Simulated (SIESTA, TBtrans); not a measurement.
# Green-function transport: 13 atomic layers of ZnSe(001), Se-terminated, between Ag(100) leads (relaxed at zero bias, lead layers held)

Which level of theory is enough for the transmission of 13 atomic layers of ZnSe(001), Se-terminated, between Ag(100) leads (relaxed at zero bias, lead layers held)? The current runs along the third cell vector; the first and last atoms are layers of the leads.

Main program and level: SIESTA 5.4.2 and TBtrans 5.4.2; PBE, numerical atomic orbitals (DZP), PseudoDojo norm-conserving files converted to PSML; other levels are named step by step, in the first sound run; inputs show where later runs differ.

## Step 1: The starting structure

The cell holds 39 atoms: 26 Ag, 7 Se and 6 Zn. Cell: a = 4.150 Å, b = 4.150 Å, c = 45.320 Å, α = 90.0°, β = 90.0°, γ = 90.0°. Regions: left electrode layer, 8 atoms (8 Ag); scattering region, 23 atoms (10 Ag, 7 Se and 6 Zn); right electrode layer, 8 atoms (8 Ag). The structure's axis is c.

## Step 2: Relaxing the channel

Contact distances set the coupling to the leads, so they are relaxed before any transport step; the lead layers are held so that they stay copies of the electrode cell.

Contents of RELAX.fdf:

```
SystemLabel RELAX
NumberOfAtoms 39
NumberOfSpecies 3
%block ChemicalSpeciesLabel
  1 47 Ag
  2 34 Se
  3 30 Zn
%endblock ChemicalSpeciesLabel
LatticeConstant 1.0 Ang
%block LatticeVectors
  4.150000 0.000000 0.000000
  0.000000 4.150000 0.000000
  0.000000 0.000000 45.319849
%endblock LatticeVectors
AtomicCoordinatesFormat Ang
%block AtomicCoordinatesAndAtomicSpecies
  0.000000 0.000000 1.037500 1
  2.075000 2.075000 1.037500 1
  2.075000 0.000000 3.112500 1
  0.000000 2.075000 3.112500 1
  0.000000 0.000000 5.187500 1
  2.075000 2.075000 5.187500 1
  2.075000 0.000000 7.262500 1
  0.000000 2.075000 7.262500 1
  0.000000 0.000000 9.337500 1
  2.075000 2.075000 9.337500 1
  2.075000 0.000000 11.412500 1
  0.000000 2.075000 11.412500 1
  0.000000 0.000000 13.186556 2
  2.075000 0.000000 14.592534 3
  2.075000 2.075000 15.998512 2
  0.000000 2.075000 17.404490 3
  0.000000 0.000000 18.810468 2
  2.075000 0.000000 20.216447 3
  2.075000 2.075000 21.622425 2
  0.000000 2.075000 23.028403 3
  0.000000 0.000000 24.434381 2
  2.075000 0.000000 25.840359 3
  2.075000 2.075000 27.246337 2
  0.000000 2.075000 28.652315 3
  0.000000 0.000000 30.058293 2
  2.075000 0.000000 31.832349 1
  0.000000 2.075000 31.832349 1
  0.000000 0.000000 33.907349 1
  2.075000 2.075000 33.907349 1
  2.075000 0.000000 35.982349 1
  0.000000 2.075000 35.982349 1
  0.000000 0.000000 38.057349 1
  2.075000 2.075000 38.057349 1
  2.075000 0.000000 40.132349 1
  0.000000 2.075000 40.132349 1
  0.000000 0.000000 42.207349 1
  2.075000 2.075000 42.207349 1
  2.075000 0.000000 44.282349 1
  0.000000 2.075000 44.282349 1
%endblock AtomicCoordinatesAndAtomicSpecies
XC.Functional GGA
XC.Authors PBE
PAO.BasisSize DZP
PAO.EnergyShift 0.01 Ry
PAO.SplitNorm 0.15
Mesh.Cutoff 200 Ry
ElectronicTemperature 1200 K
Spin non-polarized
MaxSCFIterations 100
SCF.MustConverge false
SCF.DM.Tolerance 0.001
SCF.H.Tolerance 0.01 eV
SCF.Mixer.Method Pulay
SCF.Mixer.Weight 0.1
SCF.Mixer.History 8
WriteMullikenPop 1
%block kgrid.MonkhorstPack
  3 0 0 0.0
  0 3 0 0.0
  0 0 1 0.0
%endblock kgrid.MonkhorstPack
MD.TypeOfRun Broyden
MD.Steps 14
MD.MaxForceTol 0.1 eV/Ang
MD.MaxDispl 0.15 Ang
Geometry.Must.Converge false
WriteForces true
WriteMDXmol true
%block Geometry.Constraints
  atom [1 -- 8]
  atom [32 -- 39]
%endblock Geometry.Constraints
```

The run is started by

```sh
> OMP_NUM_THREADS=1 mpirun -n 4 siesta RELAX.fdf > relax.out
```

What it wrote:

```text
[set-up: chosen lines alone; mixer, timer, moment and ruler lines and repeats of a warning are left out throughout]
                           *  WELCOME TO SIESTA  *
reinit: Reading from file RELAX.fdf
reinit: System Label: RELAX
Semicore shell(s) with  8 electrons included in the valence for Ag
Semicore shell(s) with 10 electrons included in the valence for Se
Semicore shell(s) with  8 electrons included in the valence for Zn
%block PAO.Basis                 # Define Basis set
# WARNING: This information might be incomplete!
Ag                    5                    # Species label, number of l-shells
 n=4   0   1                         # n, l, Nzeta
   2.481
   1.000
 n=5   0   2                         # n, l, Nzeta
   6.899      5.057
   1.000      1.000
 n=4   1   1                         # n, l, Nzeta
   2.799
   1.000
 n=5   1   1                         # n, l, Nzeta
   6.899
   1.000
 n=4   2   2                         # n, l, Nzeta
   4.369      2.859
   1.000      1.000
Se                    4                    # Species label, number of l-shells
 n=4   0   2                         # n, l, Nzeta
   4.566      3.195
   1.000      1.000
 n=4   1   2                         # n, l, Nzeta
   5.831      4.139
   1.000      1.000
 n=3   2   1                         # n, l, Nzeta
   2.360
   1.000
 n=4   2   1                         # n, l, Nzeta
   5.831
   1.000
Zn                    5                    # Species label, number of l-shells
 n=3   0   1                         # n, l, Nzeta
   2.063
   1.000
 n=4   0   2                         # n, l, Nzeta
   5.524      3.917
   1.000      1.000
 n=3   1   1                         # n, l, Nzeta
   2.281
   1.000
 n=4   1   1                         # n, l, Nzeta
   5.524
   1.000
 n=3   2   2                         # n, l, Nzeta
   3.525      2.132
   1.000      1.000
%endblock PAO.Basis
siesta: System type = bulk
initatomlists: Number of atoms, orbitals, and projectors:     39   734   702
redata: Spin configuration                          = none
redata: Mesh Cutoff                                 =   200.0000 Ry
redata: Max. number of SCF Iter                     =      100
Total number of electrons:   726.000000
siesta: k-grid: Number of k-points = 5
  [ 1 -- 8 ]
  [ 32 -- 39 ]
                        Begin Broyden opt. move =      0
Attempting to read DM from file... Failed...
InitMesh: MESH = 36 x 36 x 400 = 518400
InitMesh: Mesh cutoff (required, used) =   200.000   207.975 Ry
[...]
iscf     Eharris(eV)        E_KS(eV)     FreeEng(eV)     dDmax    Ef(eV) dHmax(eV)
   scf:    1  -166088.051216  -166596.495791  -166597.487515  1.520618 -0.141869 61.894857
   scf:    2  -163168.230887  -165580.787465  -165581.188283  2.502694 -0.291251253.089756
   scf:    3  -166630.169374  -166736.261542  -166736.732497  2.610788 -0.736890 28.385968
   scf:    4  -166545.227623  -166719.955530  -166720.385449  0.166024 -0.955931 71.508498
   scf:    5  -166843.904043  -166832.617753  -166833.087413  0.421065 -1.570868 10.412280
   scf:    6  -166852.267827  -166846.193959  -166846.649451  0.198216 -1.911320 11.925571
   scf:    7  -166845.046042  -166846.666764  -166847.122460  0.018156 -1.931162 11.446295
   scf:    8  -166849.934156  -166848.731577  -166849.189404  0.047521 -2.012140  5.885316
   scf:    9  -166849.905076  -166849.656730  -166850.114464  0.049926 -2.124513  2.200461
   scf:   10  -166849.658437  -166849.694059  -166850.158720  0.033223 -2.117626  1.439322
   scf:   11  -166849.693004  -166849.723351  -166850.187379  0.020985 -2.148162  1.040516
   scf:   12  -166849.725527  -166849.742343  -166850.207450  0.006841 -2.160573  0.544442
[... 49 or more further cycles, with the geometry moves between them ...]
   scf:    1  -166848.493234  -166849.431538  -166849.892068  0.019609 -2.290177  5.178158
   scf:    2  -131308.425340  -155017.565704  -155018.646162  3.421161 -0.746404873.236757
   scf:    3  -166989.460982  -166849.682504  -166850.152455  3.423117 -2.291934  2.343971
   scf:    4  -166849.364910  -166849.736184  -166850.202898  0.005747 -2.284026  2.714194
   scf:    5  -166849.838987  -166849.829569  -166850.296266  0.001856 -2.282216  1.933989
   scf:    6  -166849.863328  -166849.849976  -166850.316229  0.001503 -2.280118  1.416866
   scf:    7  -166849.874704  -166849.863402  -166850.329753  0.001431 -2.274257  1.155749
   scf:    8  -166849.890800  -166849.879183  -166850.345777  0.002932 -2.262133  0.671857
   scf:    9  -166849.888249  -166849.884384  -166850.351004  0.002167 -2.253907  0.412348
   scf:   10  -166849.887887  -166849.886476  -166850.353212  0.001195 -2.249386  0.210626
   scf:   11  -166849.887180  -166849.887172  -166850.353999  0.001389 -2.244182  0.015707
   scf:   12  -166849.887146  -166849.887163  -166850.354008  0.000137 -2.244071  0.009228
SCF Convergence by DM+H criterion
max |DM_out - DM_in|         :     0.0001374702
max |H_out - H_in|      (eV) :     0.0092280236
SCF cycle converged after 12 iterations
[...]
siesta: E_KS(eV) =          -166849.8872
[...]
Max    0.097145    constrained
[...]
outcoor: Relaxed atomic coordinates (Ang):
[...]
siesta: Final energy (eV):
siesta:  Band Struct. =  -24762.538681
siesta:       Kinetic =   67617.420172
siesta:       Hartree =  122336.134430
siesta:         Edftu =       0.000000
siesta:       Eso     =       0.000000
siesta:    Ext. field =       0.000000
siesta:         Exch. =  -23346.870381
siesta:         Corr. =   -1324.813406
siesta:     Bulk bias =       0.000000
siesta:   Exch.-corr. =  -24671.683787
siesta:  Ion-electron = -315954.611928
siesta:       Ion-ion =  -16177.146049
siesta:       Ekinion =       0.000000
siesta: D3 dispersion =       0.000000
siesta:         Total = -166849.887163
siesta:         Fermi =      -2.244071
[...]
WARNING: BASIS_ENTHALPY and BASIS_HARRIS_ENTHALPY files are deprecated. They will be removed in future releases.
[...]
Job completed
Job completed
```

Elapsed: 7.3 min, on 4 MPI ranks of Intel Xeon Platinum 8259CL at 2.50GHz (Skylake/Cascade Lake), shared host; peak memory 1.1 GiB.

Relaxation path:

```tsv
step	energy less that of the first step (eV)
1	0.0000
2	-0.0295
3	-0.0998
4	-0.1208
```

The atoms that moved most (Å):

```tsv
atom	dx	dy	dz	length
Ag27	0.000	0.000	0.109	0.109
Ag11	0.000	0.000	-0.109	0.109
Se25	0.000	0.000	-0.062	0.062
Zn14	0.000	0.000	0.060	0.060
Zn24	0.000	0.000	-0.059	0.059
Se13	0.000	0.000	0.056	0.056
Ag28	0.000	0.000	0.026	0.026
Ag29	0.000	0.000	0.024	0.024
```

Final coordinates:

```xyz
39
Lattice="4.1500 0.0000 0.0000 0.0000 4.1500 0.0000 0.0000 0.0000 45.3198" Properties=species:S:1:pos:R:3 pbc="T T T"
Ag    0.0000    0.0000    1.0375
Ag    2.0750    2.0750    1.0375
Ag    2.0750    0.0000    3.1125
Ag    0.0000    2.0750    3.1125
Ag    0.0000    0.0000    5.1875
Ag    2.0750    2.0750    5.1875
Ag    2.0750    0.0000    7.2625
Ag    0.0000    2.0750    7.2625
Ag    0.0000    0.0000    9.3138
Ag    2.0750    2.0750    9.3164
Ag    2.0750    0.0000   11.3038
Ag    0.0000    2.0750   11.4282
Se    0.0000    0.0000   13.2423
Zn    2.0750    0.0000   14.6523
Se    2.0750    2.0750   16.0185
Zn    0.0000    2.0750   17.4077
Se    0.0000    0.0000   18.8099
Zn    2.0750    0.0000   20.2167
Se    2.0750    2.0750   21.6214
Zn    0.0000    2.0750   23.0282
Se    0.0000    0.0000   24.4336
Zn    2.0750    0.0000   25.8356
Se    2.0750    2.0750   27.2272
Zn    0.0000    2.0750   28.5931
Se    0.0000    0.0000   29.9959
Ag    2.0750    0.0000   31.8172
Ag    0.0000    2.0750   31.9418
Ag    0.0000    0.0000   33.9337
Ag    2.0750    2.0750   33.9318
Ag    2.0750    0.0000   35.9904
Ag    0.0000    2.0750   35.9925
Ag    0.0000    0.0000   38.0573
Ag    2.0750    2.0750   38.0573
Ag    2.0750    0.0000   40.1323
Ag    0.0000    2.0750   40.1323
Ag    0.0000    0.0000   42.2073
Ag    2.0750    2.0750   42.2073
Ag    2.0750    0.0000   44.2823
Ag    0.0000    2.0750   44.2823
```

Numbers from this step:

```
free energy                            : -166850.3540 eV
Fermi energy                           : -2.244 eV
orbitals                               : 734
largest force component on a free atom : 0.09714 eV/Å
geometry steps                         : 5
```

The path lists 4 of the run's 5 geometries; the energy of the last one is missing from the table. From the first geometry to the last the energy changes by -0.131 eV.

## Step 3: One principal layer of the lead

This step: PBE, numerical atomic orbitals (DZP), PseudoDojo norm-conserving files converted to PSML; periodic bulk run (SIESTA 5.4.2).

System of this step: principal layer of the lead. The cell holds 8 atoms: 8 Ag. Its edges and angles: a = 4.150 Å, b = 4.150 Å, c = 8.300 Å, α = 90.0°, β = 90.0°, γ = 90.0°. The structure's axis is c.

First the electrode alone: a periodic run of one principal layer, saved for the self-energies. Its Fermi level is the reference for all that follows.

Contents of ELEC.fdf:

```
SystemLabel ELEC
NumberOfAtoms 8
NumberOfSpecies 3
%block ChemicalSpeciesLabel
  1 47 Ag
  2 34 Se
  3 30 Zn
%endblock ChemicalSpeciesLabel
LatticeConstant 1.0 Ang
%block LatticeVectors
  4.150000 0.000000 0.000000
  0.000000 4.150000 0.000000
  0.000000 0.000000 8.300000
%endblock LatticeVectors
AtomicCoordinatesFormat Ang
%block AtomicCoordinatesAndAtomicSpecies
  0.000000 0.000000 1.037500 1
  2.075000 2.075000 1.037500 1
  2.075000 0.000000 3.112500 1
  0.000000 2.075000 3.112500 1
  0.000000 0.000000 5.187500 1
  2.075000 2.075000 5.187500 1
  2.075000 0.000000 7.262500 1
  0.000000 2.075000 7.262500 1
%endblock AtomicCoordinatesAndAtomicSpecies
XC.Functional GGA
XC.Authors PBE
PAO.BasisSize DZP
PAO.EnergyShift 0.01 Ry
PAO.SplitNorm 0.15
Mesh.Cutoff 300 Ry
ElectronicTemperature 300 K
Spin non-polarized
MaxSCFIterations 200
SCF.MustConverge true
SCF.DM.Tolerance 0.0001
SCF.H.Tolerance 0.001 eV
SCF.Mixer.Method Pulay
SCF.Mixer.Weight 0.05
SCF.Mixer.History 10
WriteMullikenPop 1
%block kgrid.MonkhorstPack
  6 0 0 0.0
  0 6 0 0.0
  0 0 12 0.0
%endblock kgrid.MonkhorstPack
Diag.ParallelOverK true
TS.HS.Save true
TS.DE.Save true
```

The run is started by

```sh
> OMP_NUM_THREADS=1 mpirun -n 4 siesta ELEC.fdf > periodic.lead.out
```

What it wrote:

```text
[set-up: chosen lines alone; mixer, timer, moment and ruler lines and repeats of a warning are left out throughout]
                           *  WELCOME TO SIESTA  *
reinit: Reading from file ELEC.fdf
reinit: System Label: ELEC
Semicore shell(s) with  8 electrons included in the valence for Ag
Semicore shell(s) with 10 electrons included in the valence for Se
Semicore shell(s) with  8 electrons included in the valence for Zn
%block PAO.Basis                 # Define Basis set
# WARNING: This information might be incomplete!
Ag                    5                    # Species label, number of l-shells
 n=4   0   1                         # n, l, Nzeta
   2.481
   1.000
 n=5   0   2                         # n, l, Nzeta
   6.899      5.057
   1.000      1.000
 n=4   1   1                         # n, l, Nzeta
   2.799
   1.000
 n=5   1   1                         # n, l, Nzeta
   6.899
   1.000
 n=4   2   2                         # n, l, Nzeta
   4.369      2.859
   1.000      1.000
Se                    4                    # Species label, number of l-shells
 n=4   0   2                         # n, l, Nzeta
   4.566      3.195
   1.000      1.000
 n=4   1   2                         # n, l, Nzeta
   5.831      4.139
   1.000      1.000
 n=3   2   1                         # n, l, Nzeta
   2.360
   1.000
 n=4   2   1                         # n, l, Nzeta
   5.831
   1.000
Zn                    5                    # Species label, number of l-shells
 n=3   0   1                         # n, l, Nzeta
   2.063
   1.000
 n=4   0   2                         # n, l, Nzeta
   5.524      3.917
   1.000      1.000
 n=3   1   1                         # n, l, Nzeta
   2.281
   1.000
 n=4   1   1                         # n, l, Nzeta
   5.524
   1.000
 n=3   2   2                         # n, l, Nzeta
   3.525      2.132
   1.000      1.000
%endblock PAO.Basis
siesta: System type = bulk
initatomlists: Number of atoms, orbitals, and projectors:      8   152   144
redata: Spin configuration                          = none
redata: Mesh Cutoff                                 =   300.0000 Ry
redata: Max. number of SCF Iter                     =      200
Total number of electrons:   152.000000
siesta: k-grid: Number of k-points = 240
Attempting to read DM from file... Failed...
InitMesh: MESH = 48 x 48 x 90 = 207360
InitMesh: Mesh cutoff (required, used) =   300.000   324.961 Ry
[...]
iscf     Eharris(eV)        E_KS(eV)     FreeEng(eV)     dDmax    Ef(eV) dHmax(eV)
   scf:    1   -33626.765967   -33702.367966   -33702.377704  1.337438 -0.231572 13.179161
   scf:    2   -33720.193649   -33711.501987   -33711.512047  0.179377 -0.526206 11.363731
   scf:    3   -33748.043763   -33737.054961   -33737.061456  0.850529 -1.933627  0.555335
   scf:    4   -33736.408121   -33736.864621   -33736.870431  0.087527 -2.103785  1.002022
   scf:    5   -33737.217442   -33737.090571   -33737.097038  0.108393 -2.141066  0.178286
   scf:    6   -33737.091819   -33737.094392   -33737.100809  0.011917 -2.100508  0.074583
   scf:    7   -33737.095801   -33737.095523   -33737.101974  0.007305 -2.106330  0.007786
mix: Pulay -- inversion failed, > SVD [rank/size] 3 / 6
   scf:    8   -33737.095525   -33737.095524   -33737.101975  0.000057 -2.106058  0.007202
   scf:    9   -33737.095533   -33737.095528   -33737.101979  0.000145 -2.106015  0.005878
   scf:   10   -33737.095534   -33737.095531   -33737.101982  0.000119 -2.105980  0.004802
   scf:   11   -33737.095536   -33737.095534   -33737.101984  0.000097 -2.105953  0.003923
   scf:   12   -33737.095537   -33737.095535   -33737.101985  0.000100 -2.105977  0.003268
   scf:   13   -33737.095541   -33737.095539   -33737.101987  0.000335 -2.105829  0.000022
   scf:   14   -33737.095539   -33737.095539   -33737.101987  0.000000 -2.105829  0.000021
SCF Convergence by DM+H criterion
max |DM_out - DM_in|         :     0.0000002941
max |H_out - H_in|      (eV) :     0.0000211428
SCF cycle converged after 14 iterations
[...]
siesta: E_KS(eV) =           -33737.0955
[...]
Max    0.000479    constrained
[...]
siesta: Final energy (eV):
siesta:  Band Struct. =   -4818.943454
siesta:       Kinetic =   11528.622797
siesta:       Hartree =    7948.866836
siesta:         Edftu =       0.000000
siesta:       Eso     =       0.000000
siesta:    Ext. field =       0.000000
siesta:         Exch. =   -4763.548441
siesta:         Corr. =    -275.729129
siesta:     Bulk bias =       0.000000
siesta:   Exch.-corr. =   -5039.277570
siesta:  Ion-electron =  -28027.602796
siesta:       Ion-ion =  -20147.704806
siesta:       Ekinion =       0.000000
siesta: D3 dispersion =       0.000000
siesta:         Total =  -33737.095539
siesta:         Fermi =      -2.105829
[...]
WARNING: BASIS_ENTHALPY and BASIS_HARRIS_ENTHALPY files are deprecated. They will be removed in future releases.
[...]
Mulliken Atomic Populations:
Atom #   charge [q] valence [e]  Species
     1    -0.000000   19.000000  Ag
     2     0.000000   19.000000  Ag
     3    -0.000000   19.000000  Ag
     4     0.000000   19.000000  Ag
     5    -0.000000   19.000000  Ag
     6     0.000000   19.000000  Ag
     7    -0.000000   19.000000  Ag
     8     0.000000   19.000000  Ag
--------------------
 Total     0.000000
[...]
Job completed
Job completed
```

Elapsed: 46 s, on 4 MPI ranks; peak memory 0.86 GiB.

Numbers from this step:

```
free energy                                    : -33737.1020 eV
Fermi energy                                   : -2.106 eV
orbitals                                       : 152
largest coupling past the next principal layer : 0 eV
```

SIESTA lists orbital radii in bohr. The longest on the lead's atoms, 6.90 bohr, is 3.65 Å, so two such orbitals overlap up to 7.30 Å; the nearest atoms of layers two apart are 10.58 Å apart. The projectors of the pseudopotentials let the Hamiltonian reach a little farther than the overlap.

The open system couples each principal layer to its neighbours alone. The stored Hamiltonian has no element past the next layer.

(Part 1 of 3 ends here.)

[Logs are printed without paths, hosts, clocks, repeated set-up lines and the standing remarks that a program may print on its own settings, such as how far it seeks lower states.]

[Hosts, paths, dates, database ids (printed as entryN), source tags and the programs' standing remarks are cut or masked in the printed files.]

[The hand estimate by Mott's formula is printed only where it lies within 25 % of the full integral.]
